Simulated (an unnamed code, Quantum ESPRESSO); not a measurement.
Computed results, one entry a study.

### Evanescent states of MgS, rock salt type, lattice constant set to 4.997 Å

Symmetry: Fm-3m, No. 225, cubic system. Conventional cell: a = 4.997 Å, b = 4.997 Å, c = 4.997 Å, α = 90.00°, β = 90.00°, γ = 90.00°. Nearest to Mg lie 6 S at 2.50 Å. Nearest to S lie 6 Mg at 2.50 Å. Farther neighbours and most contacts between anions are not listed.

```xyz
4
Lattice="3.5334 0.0000 0.0000 0.0000 3.5334 0.0000 0.0000 0.0000 4.9970" Properties=species:S:1:pos:R:3 pbc="T T T"
Mg    0.0000    0.0000    0.0000
S     1.7667    1.7667    0.0000
Mg    1.7667    1.7667    2.4985
S     0.0000    0.0000    2.4985
```

- method: plane-wave DFT, LDA, PseudoDojo norm-conserving pseudopotentials (and 2 further levels or steps)
- program: Quantum ESPRESSO 7.5 and the unnamed code
- settings of one run: cutoff 76 Ry, fixed occupations, nbnd 20, SCF threshold 1.00e-9 Ry, dojo-sr-lda-0.4.1-standard potentials, 8×8×6 k-mesh, mpi ranks 2, pools 2, omp threads 1
- notes: The structure was built from a prototype and need not be the compound’s stable phase. A semilocal gap is too small, often by a third to a half and by more in narrow-gap crystals, so real barriers decay faster.
- gap on the SCF mesh: 2.81 eV
- smallest κ at mid-gap among the four k points, at the zone centre: 0.250 Å⁻¹
- peak of the smallest κ in the stop band at the zone centre: 0.267 Å⁻¹
- peak of the smallest κ in the stop band at (1/2, 0): 0.331 Å⁻¹
- peak of the smallest κ in the stop band at (1/4, 0): 0.359 Å⁻¹
- energy of the peak at the zone centre, over the highest filled level: 2.16 eV
- peak at the zone centre by the unnamed code: 0.267 Å⁻¹

With a gap of 2.81 eV on the mesh, the smallest κ at mid-gap among the four k points, at the zone centre is 0.250 Å⁻¹ (LDA, PseudoDojo norm-conserving). For a barrier with the Fermi level at mid-gap the slowest state found, at the zone centre, loses a factor of ten in probability every 4.6 Å or so.

Wall times in the study that this comes from, which may hold more runs than are used here (LDA, MgS, 4 atoms), on shared hosts:

| program | run | k-mesh | cutoff | hardware | wall time |
| --- | --- | --- | --- | --- | --- |
| unnamed code | SCF and transmission | 8×8×6 | 420 eV | 2 threads of AMD EPYC 9R45 (Zen 5) | 5.5 s |

Each time is that of one step. Some steps read the files of earlier runs, which need not all be listed here.

[Logs are printed without paths, hosts, clocks, repeated set-up lines and the standing remarks that a program may print on its own settings, such as how far it seeks lower states.]

[Hosts, paths, dates, database ids (printed as entryN), source tags and the programs' standing remarks are cut or masked in the printed files.]

[Maps of the electrostatic potential energy from the unnamed code leave out the sawtooth potential of an applied field or a dipole correction, so their vacuum need not be flat; planar profiles and work functions include it.]
